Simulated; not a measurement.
# Stack of Al2S2 under alpha-Ga2S3 ferroelectric layer, shifted by two thirds of the diagonal in a perpendicular field, part 3 of 3

Aim: how the stack of Al2S2 under alpha-Ga2S3 ferroelectric layer, shifted by two thirds of the diagonal screens a field along its normal, and what the field does to its bands. A positive field points along +c.

Plane-wave DFT, PBE-D3(BJ), built-in PAW.

So far, gap along the path (eV): step 3 (single point, field 0, start network) 1.10; step 5 (field -0.03 V/Å) 1.15; step 6 (field 0.15 V/Å) 0.850; step 7 (field 0.25 V/Å) 0.684; step 8 (field -0.25 V/Å) 1.51.

**9. Response, atoms held**

This step: plane-wave DFT, PBE-D3(BJ), built-in PAW; response to a field along the normal, atoms held.

The dipoles give the slope, and the difference of two potentials shows where the field is screened.

This step gave:

* equivalent conductor thickness p/(ε₀AE): 13.76 Å
* distance between the outer atoms: 13.76 Å

The dipole of the cell by applied field:

| applied field (V/Å) | dipole of the cell (e·Å) |
| --- | --- |
| -0.250 | -0.302 |
| -0.030 | -0.117 |
| 0.000 | -0.0914 |
| 0.030 | -0.0661 |
| 0.150 | 0.0353 |
| 0.250 | 0.120 |

Local field over the applied field, running mean. From the potentials at -0.03 and 0.03 V/Å; running mean over 2.5 Å. The local field over applied field by z:

z (Å), local field over applied field and a bar:
```
        5      0.997 ##############################
        6      0.972 #############################
        7      0.825 ########################
        8      0.492 ##############
        9      0.192 ####
       10      0.118 ##
       11      0.149 ###
       12      0.129 ##
       13      0.120 ##
       14      0.227 #####
       15      0.381 ##########
       16      0.326 ########
       17      0.150 ###
       18      0.114 ##
       19      0.106 #
       20      0.066 
       21      0.065 
       22      0.099 #
       23      0.248 ######
       24      0.589 #################
       25      0.887 ##########################
       26      0.985 ##############################
       27      0.999 ##############################
```

Electrons, planar mean, per unit field. Induced electron density against z:

z (Å), induced electron density (e/Å³ per V/Å) and a bar from the least value:
```
      4.5    0.00000 ##############
      5.0    0.00001 ###############
      5.5    0.00004 ###############
      6.0    0.00013 ###############
      6.5    0.00036 ################
      7.0    0.00097 ###################
      7.5    0.00227 ########################
      8.0    0.00363 ##############################
      8.5    0.00237 #########################
      9.0    0.00073 ##################
      9.5   -0.00012 ##############
     10.0   -0.00158 ########
     10.5    0.00013 ###############
     11.0    0.00108 ###################
     11.5   -0.00052 ############
     12.0   -0.00085 ###########
     12.5    0.00119 ####################
     13.0    0.00085 ##################
     13.5   -0.00058 ############
     14.0   -0.00139 ########
     14.5   -0.00289 ##
     15.0   -0.00137 #########
     15.5    0.00135 ####################
     16.0    0.00279 ##########################
     16.5    0.00143 #####################
     17.0    0.00071 #################
     17.5   -0.00062 ############
     18.0   -0.00153 ########
     18.5    0.00055 #################
     19.0    0.00107 ###################
     19.5    0.00023 ###############
     20.0    0.00096 ###################
     20.5   -0.00117 #########
     21.0   -0.00109 ##########
     21.5    0.00101 ###################
     22.0    0.00077 ##################
     22.5   -0.00087 ###########
     23.0   -0.00124 #########
     23.5   -0.00338 
     24.0   -0.00307 #
     24.5   -0.00151 ########
     25.0   -0.00058 ############
     25.5   -0.00020 ##############
     26.0   -0.00006 ##############
     26.5   -0.00002 ##############
     27.0   -0.00001 ##############
```

The smaller of the gaps on the path and on the k-mesh, counted as 0 under 0.03 eV. Table of gap by applied field:

| applied field (V/Å) | gap (eV) |
| --- | --- |
| -0.250 | 1.51 |
| -0.030 | 1.15 |
| 0.000 | 1.10 |
| 0.030 | 1.05 |
| 0.150 | 0.85 |
| 0.250 | 0.684 |

By hand: between -0.03 and 0.03 V/Å the dipole changes by 0.05064 e·Å, a slope of 0.8440 e·Å²/V. A perfect conductor of thickness t has p = ε₀AEt, so t = 180.95 × 0.8440 / 11.096 = 13.76 Å (e/ε₀ = 180.95 V·Å, A in Å²).

The induced dipole is that of a conductor 13.76 Å thick.

**10. The same run with other settings: scf.eigensolver.kind = "davidson"**

This step: plane-wave DFT, PBE-D3(BJ), built-in PAW.

A run with a changed input: it repeats the earlier run at 0.03 V/Å with scf.eigensolver.kind to davidson.

input.yaml

```yaml
crystal:
  lattice:
    - [3.5795170601, 0.0, 0.0]
    - [-1.7897585301, 3.0999527073, 0.0]
    - [0.0, 0.0, 31.7603629838]
  atoms:
    - { symbol: S, position: [0.3333333333, 0.6666666667, 0.2833720762] }
    - { symbol: Al, position: [0.0, 0.0, 0.3167395682] }
    - { symbol: Al, position: [0.0, 0.0, 0.397805367] }
    - { symbol: S, position: [0.3333333333, 0.6666666667, 0.4310576984] }
    - { symbol: S, position: [0.6666666667, 0.3333333333, 0.5288321929] }
    - { symbol: Ga, position: [0.0, 0.0, 0.5624850434] }
    - { symbol: S, position: [0.0, 0.0, 0.6317834262] }
    - { symbol: Ga, position: [0.3333333333, 0.6666666667, 0.6802378309] }
    - { symbol: S, position: [0.6666666667, 0.3333333333, 0.7166279238] }
kpoints:
  mp_grid: { grid: [18, 18, 1] }
  band_path:
    path: [[0, 0, 0], [0.5, 0, 0], [0.33333333, 0.33333333, 0], [0, 0, 0]]
    npoints: 16
hamiltonian:
  xc: pbe
  dispersion: d3bj
scf:
  occupations: { method: fermi_dirac, width: 0.02585 }
  convergence: { dr2_threshold: 1.0e-10 }
  eigensolver: { kind: davidson }
efield:
  axis: 3
  dipole_correction: true
  ramp_position: 0.97
  ramp_width: 0.06
  amplitude: 0.03
output:
  write_potential: true
  write_density: true
  volumetric_format: npy
```

Command:

```sh
$ dft run input.yaml --threads 4 --pin off --max-ram 6144MiB --backend cpu --events-out ev --progress --plain --runs-dir out
```

Numbers of over 12 decimals in the logs are rounded to 6 here.

Output:

```text
[...]
Crystal: 9 atoms, lattice volume = 352.424 Å³
Basis set: ecut = 420 eV, 6773 PW (Γ)
Bands: 40, of which v1, the nominal top of the filled ones, is band 31 counted from 1 (30 counted from 0)
Symmetry: 6 space group operations
[...]
k-points: 37 of 324 (time reversal used)
[...]
SCF iter  15: F=-13160.097581 eV  HF=-13160.097581 eV  |F-HF|=3.82e-11  |Δ(HF+E_count)|=  1.16e-10  Δρ=9.44e-8  dr2=6.11e-11  ethr=1.00e-12  p=-0.066 e·Å  D=-3.39e-2 V/Å  ΔV_dip=1.08 eV  dr2_dipole=6.20e-14  V_vac-E_F(+/−)=6.41/4.46 eV  ⟨swp⟩=4.8  Hψ=3306  notcnv=0
SCF 1 converged in 15 iterations: F = -13160.097581 eV  dr2 = 6.11e-11
[...]
SCF converged after 15 iterations
Free energy (F): -13160.097581 eV
[...]
Internal energy: -13160.097581 eV  (E = F + TS)
E sigma→0 (E₀):  -13160.097581 eV
Fermi energy:    0.816744 eV
Dipole field:    D = -0.033925 V/Å  (p = -0.066073 e·Å, saw-weighted, corrected)
Work function:   not extracted (applied field tilts the vacuum); planar V_es + V_field profile in the machine report
[...]
--- Band table (eV; the first three rows and the last of 37) ---
  k-point 0: bands = [... 27 lower, -0.0263, -0.0263, 0.0969, 0.0969, 2.1310, 2.8785, 3.4565, 3.4975, ... 5 higher]
  k-point 1: bands = [... 27 lower, -0.3464, -0.1956, 0.0341, 0.1972, 2.3198, 3.0512, 3.6238, 3.6672, ... 5 higher]
  k-point 2: bands = [... 27 lower, -0.5728, -0.4609, -0.2596, 0.2687, 2.7028, 3.4276, 3.8870, 3.9039, ... 5 higher]
  k-point 36: bands = [... 27 lower, -2.3036, -1.7170, -1.3848, -0.2042, 1.4583, 2.7199, 3.3776, 3.7798, ... 5 higher]
```

Wall time 34 s (4 threads of Arm Neoverse V1, shared host); peak memory 0.85 GiB.

Numbers from this step:

```yaml
gap_on_the_k_mesh: 1.052 eV
dipole_along_the_normal: -0.06607 e·Å
gap_along_the_path: 1.049 eV
smallest_direct_gap_along_the_path: 1.348 eV
gap_the_smaller_of_path_and_mesh: 1.049 eV
```

The electronic bands at the labelled points (eV, zero at the Fermi level of the run, which the smearing sets inside the gap):

| point | band 28 | band 29 | band 30 | band 31 | band 32 | band 33 | band 34 | band 35 |
| --- | --- | --- | --- | --- | --- | --- | --- | --- |
| Γ | -0.84 | -0.84 | -0.72 | -0.72 | 1.31 | 2.06 | 2.64 | 2.68 |
| halfway | -1.99 | -1.52 | -1.45 | -0.61 | 1.79 | 2.00 | 2.63 | 2.74 |
| M | -2.64 | -2.29 | -1.45 | -0.84 | 0.51 | 1.25 | 1.69 | 1.96 |
| halfway | -2.99 | -2.22 | -1.92 | -1.07 | 0.85 | 1.90 | 2.30 | 2.91 |
| K | -3.12 | -2.53 | -2.20 | -1.02 | 0.64 | 1.90 | 2.56 | 2.96 |
| halfway | -1.77 | -1.53 | -1.42 | -1.16 | 2.09 | 2.44 | 2.97 | 3.47 |
| Γ | -0.84 | -0.84 | -0.72 | -0.72 | 1.31 | 2.06 | 2.64 | 2.68 |

| quantity | this run | earlier run | difference |
| --- | --- | --- | --- |
| dipole along the normal (e·Å) | -0.06607 | -0.06608 | 3.7e-6 |
| gap along the path (eV) | 1.049 | 1.049 | -4.0e-6 |
| smallest direct gap along the path (eV) | 1.348 | 1.348 | -5.0e-6 |
| gap on the k-mesh (eV) | 1.052 | 1.052 | -5.1e-6 |

Nothing in the table moves by 0.01 in its unit (for the dipole 0.5 % and 5e-5 e·Å).

**11. Varying the input**

Another changed input: it repeats the earlier run at 0.03 V/Å with basis.ecutwfc to 18.4 Ry.

Changes to input.yaml since step 10:

```diff
@@ -26,3 +26,2 @@
   convergence: { dr2_threshold: 1.0e-10 }
-  eigensolver: { kind: davidson }
 efield:
@@ -37 +36,3 @@
   volumetric_format: npy
+basis:
+  ecutwfc: "18.4 Ry"
```

Output:

```text
Warning: basis.ecutwfc = 250.344753 eV is below the records' recommended 420 eV, and the density's cutoff is lower with it unless basis.ecutrho_ratio is high enough to keep the records' density cutoff: compare with a run at a higher cutoff
[...]
Crystal: 9 atoms, lattice volume = 352.424 Å³
Basis set: ecut = 250.344753 eV, 3147 PW (Γ)
Bands: 40, of which v1, the nominal top of the filled ones, is band 31 counted from 1 (30 counted from 0)
Symmetry: 6 space group operations
[...]
k-points: 37 of 324 (time reversal used)
[...]
SCF iter   1: F=—  HF=-13158.791980 eV  |F-HF|=—  |Δ(HF+E_count)|=         —  Δρ=3.24e-2  dr2=5.43e0  ethr=3.10e-3  p=0.029 e·Å  D=1.50e-2 V/Å  ΔV_dip=-0.48 eV  dr2_dipole=1.52e-1  V_vac-E_F(+/−)=6.35/5.96 eV  ⟨swp⟩=8.7  Hψ=7644  notcnv=0
[...]
SCF iter  14: F=-13157.021584 eV  HF=-13157.021584 eV  |F-HF|=1.82e-12  |Δ(HF+E_count)|=  1.51e-10  Δρ=8.18e-8  dr2=7.56e-11  ethr=1.00e-12  p=-0.065 e·Å  D=-3.35e-2 V/Å  ΔV_dip=1.06 eV  dr2_dipole=1.76e-11  V_vac-E_F(+/−)=6.43/4.49 eV  ⟨swp⟩=14.5  Hψ=5419  notcnv=0
WARN: efield: at this solve's end the planar-averaged density reaches 6.97e-5 e/Å³ inside the ramp window [0.9385, 0.0615] (bound 1e-5 e/Å³), and -6.43e-5 e/Å³ on another of its planes; by the running means of the window's planes the mean density over a ramp is at most 1.08e-5 e/Å³, which is held to the bound (the quickstart, § The vacuum guard, A window that rings); the window's nearer edge stands 7.05 Å from this s [...]
SCF 1 converged in 14 iterations: F = -13157.021584 eV  dr2 = 7.56e-11
[...]
SCF converged after 14 iterations
Free energy (F): -13157.021584 eV
[...]
Internal energy: -13157.021584 eV  (E = F + TS)
E sigma→0 (E₀):  -13157.021584 eV
Fermi energy:    0.802366 eV
Dipole field:    D = -0.033506 V/Å  (p = -0.065257 e·Å, saw-weighted, corrected)
Work function:   not extracted (applied field tilts the vacuum); planar V_es + V_field profile in the machine report
[...]
Vacuum region:   at the solve's end the planar-averaged density reaches 6.97e-5 e/Å³ inside the ramp window [0.9385, 0.0615] (bound 1e-5 e/Å³), and -6.43e-5 e/Å³ on another of its planes; by the running means of the window's planes the mean density over a ramp is at most 1.08e-5 e/Å³, which is held to the bound (the quickstart, § The vacuum guard, A window that rings)
[...]
--- Band table (eV; the first three rows and the last of 37) ---
  k-point 0: bands = [... 27 lower, -0.0455, -0.0455, 0.0729, 0.0729, 2.1091, 2.8754, 3.4320, 3.5216, ... 5 higher]
  k-point 1: bands = [... 27 lower, -0.3685, -0.2165, 0.0110, 0.1742, 2.2967, 3.0463, 3.5937, 3.6943, ... 5 higher]
  k-point 2: bands = [... 27 lower, -0.5808, -0.4818, -0.2819, 0.2458, 2.6779, 3.4219, 3.8641, 3.9230, ... 5 higher]
  k-point 36: bands = [... 27 lower, -2.3140, -1.7403, -1.3790, -0.2224, 1.4453, 2.7114, 3.3619, 3.7707, ... 5 higher]
```

Elapsed: 17 s, on 4 threads; peak memory 0.56 GiB; 65 s of CPU time.

| quantity | this run | earlier run | difference |
| --- | --- | --- | --- |
| dipole along the normal (e·Å) | -0.06526 | -0.06608 | 8.2e-4 |
| gap along the path (eV) | 1.066 | 1.049 | 0.017 |
| smallest direct gap along the path (eV) | 1.364 | 1.348 | 0.016 |
| gap on the k-mesh (eV) | 1.069 | 1.052 | 0.016 |

What moves beyond 0.01 in its unit (for the dipole 0.5 % and 5e-5 e·Å): dipole along the normal (+0.00082 e·Å), gap along the path (+0.0166 eV), gap on the k-mesh (+0.0165 eV) and smallest direct gap along the path (+0.016 eV).

With this change the program also warns of density in the ramp of the sawtooth; these numbers are not the system's.

**12. Summary of results**

```yaml
gap_without_field: 1.10 eV
ionisation_energy_upper_face: 6.75 eV
electron_affinity_upper_face: 5.65 eV
step_between_the_vacuum_levels: 1.49 eV
equivalent_conductor_thickness_atoms_held: 13.8 Å
```

What this shows: The induced dipole equals that of a perfect conductor 13.76 Å thick, while the outer atoms lie 13.76 Å apart; an out-of-plane ε follows only once a thickness t is chosen, by 1 − 1/ε = 13.76 Å / t. The two faces differ: the vacuum level above lies 1.49 eV higher than the one below. The gap goes from 1.10 eV to 1.51 eV at -0.25 V/Å. With the field reversed the gap is 0.68 eV at 0.25 V/Å. Semilocal functionals give gaps that are too small, and excitons are not included. Spin-orbit coupling is left out.

[Logs are printed without paths, hosts, clocks, repeated set-up lines and the standing remarks that a program may print on its own settings, such as how far it seeks lower states.]

[Hosts, paths, dates, database ids (printed as entryN), source tags and the programs' standing remarks are cut or masked in the printed files.]

[Maps of the electrostatic potential energy from the program leave out the sawtooth potential of an applied field or a dipole correction, so their vacuum need not be flat; planar profiles and work functions include it.]
